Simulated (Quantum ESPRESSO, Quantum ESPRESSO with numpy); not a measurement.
# KLiH2 (invented, alpha-NaFeO2 type): electron mobility, acoustic against temperature, fitted and tested on a withheld row

System: KLiH2 (invented, alpha-NaFeO2 type), 1 Li, 1 K and 2 H in the cell, space group R-3m. Cell as run: a = 5.969, b = 5.969, c = 5.969 Å, angles 32.2, 32.2, 32.2°, 4 atoms. From the study “What limits the mobility in KLiH2 (invented, alpha-NaFeO2 type)”.

Method: DFT LDA, scalar-relativistic, plane waves, GBRV ultrasoft pseudopotentials (Quantum ESPRESSO 7.5). Settings shared by all rows: cutoff 45 Ry, fixed occupations. The continuum model cannot tell whether a carrier traps itself on a few atoms, as holes do in many halides and oxides. Two models stand side by side: the polaron model dresses the carrier and counts polar modes alone, while the relaxation-time model keeps the bare mass and adds acoustic and impurity scattering, so their mobilities need not agree. Hellwarth's formula also reads low where kT is well under the phonon energy, by about 3kT/2ħω. These are closed-form models on parabolic, isotropic bands, good for trends.

Models at n = N_ionised = 1e16 cm^-3; no intervalley or optical deformation scattering.

The table, with one value held back:

| temperature (K) | electron mobility, acoustic (cm²/Vs) |
| --- | --- |
| 100 | 3450 |
| 150 | 1880 |
| 200 | 1220 |
| 300 | 664 |
| 400 | ? |
| 500 | 309 |
| 700 | 186 |

**Question.** Fit the rows given and predict the electron mobility, acoustic at temperature = 400 K.

**Law.** Phonon-limited mobilities often follow a power of the temperature over a limited range, a straight line of ln μ against ln T. Only rows from 200 K up are used. In symbols, ln μ = c0 + c1 ln T, with electron mobility, acoustic in cm²/Vs.

**Fit.** Least squares on 4 rows: the means are 5.94195 for ln T and 6.14098 for ln μ; the sums about the means are Sxx = 0.916402 and Sxy = -1.37531. So c1 = Sxy/Sxx = -1.5008 and c0 = 6.14098 − c1 × 5.94195 = 15.059.

| temperature (K) | ln T | ln μ | computed | fit | computed − fit |
| --- | --- | --- | --- | --- | --- |
| 200 | 5.2983 | 7.1066 | 1220 | 1220.9 | -0.9 |
| 300 | 5.7038 | 6.4983 | 664 | 664.3 | -0.3 |
| 500 | 6.2146 | 5.7333 | 309 | 308.6 | 0.4 |
| 700 | 6.5511 | 5.2257 | 186 | 186.3 | -0.3 |

The exponent is c1 = -1.5, so μ goes as T^-1.5 over this range. This recovers the T^(−3/2) law that the deformation-potential formula has built in.

**Prediction.** At temperature = 400 K, ln T = 5.9915, the fit gives ln μ = 6.0670, so the law predicts 431.4 cm²/Vs. The computed value is 431 cm²/Vs, within one unit of its last digit of the prediction. The row lies between fitted rows, so this is an interpolation.

Wall times in the study that this comes from, which may hold more runs than are used here (LDA, KLiH2, 4 atoms, cutoff 45 Ry), on shared hosts:

| program | run | k-mesh | dense mesh | hardware | runs | wall time |
| --- | --- | --- | --- | --- | --- | --- |
| Quantum ESPRESSO's pw.x | SCF | 6×6×6 | – | 4 MPI ranks of Arm Neoverse V2 | 1 | 7.5 s |
| Quantum ESPRESSO's pw.x | cell relaxation | 9×9×9 | – | 4 MPI ranks of Arm Neoverse V2 | 1 | 5.6 min |
| Quantum ESPRESSO's pw.x | SCF | 9×9×9 | – | 4 MPI ranks of Arm Neoverse V2 | 1 | 28 s |
| Quantum ESPRESSO's pw.x | states at fixed density | 12×12×12 | 12×12×12 | 4 MPI ranks of Arm Neoverse V2 | 1 | 56 s |
| Quantum ESPRESSO's pw.x | bands at fixed density | – | – | 4 MPI ranks of Arm Neoverse V2 | 8 | 3.7 to 67 s each |
| Quantum ESPRESSO's pw.x | relaxation of atoms | 6×6×6 | – | 4 MPI ranks of Arm Neoverse V2 | 6 | 30 to 84 s each |
| Quantum ESPRESSO's ph.x | phonons by linear response | 9×9×9 | – | 4 MPI ranks of Arm Neoverse V2 | 1 | 9.2 min |
| Quantum ESPRESSO's dynmat.x | zone-centre modes, IR and Raman | 9×9×9 | – | 1 thread of Arm Neoverse V2 | 3 | 0.46 to 0.47 s each |

Each time is that of one step. Some steps read the files of earlier runs, which need not all be listed here.

[Hosts, paths, dates, database ids (printed as entryN), source tags and the programs' standing remarks are cut or masked in the printed files.]
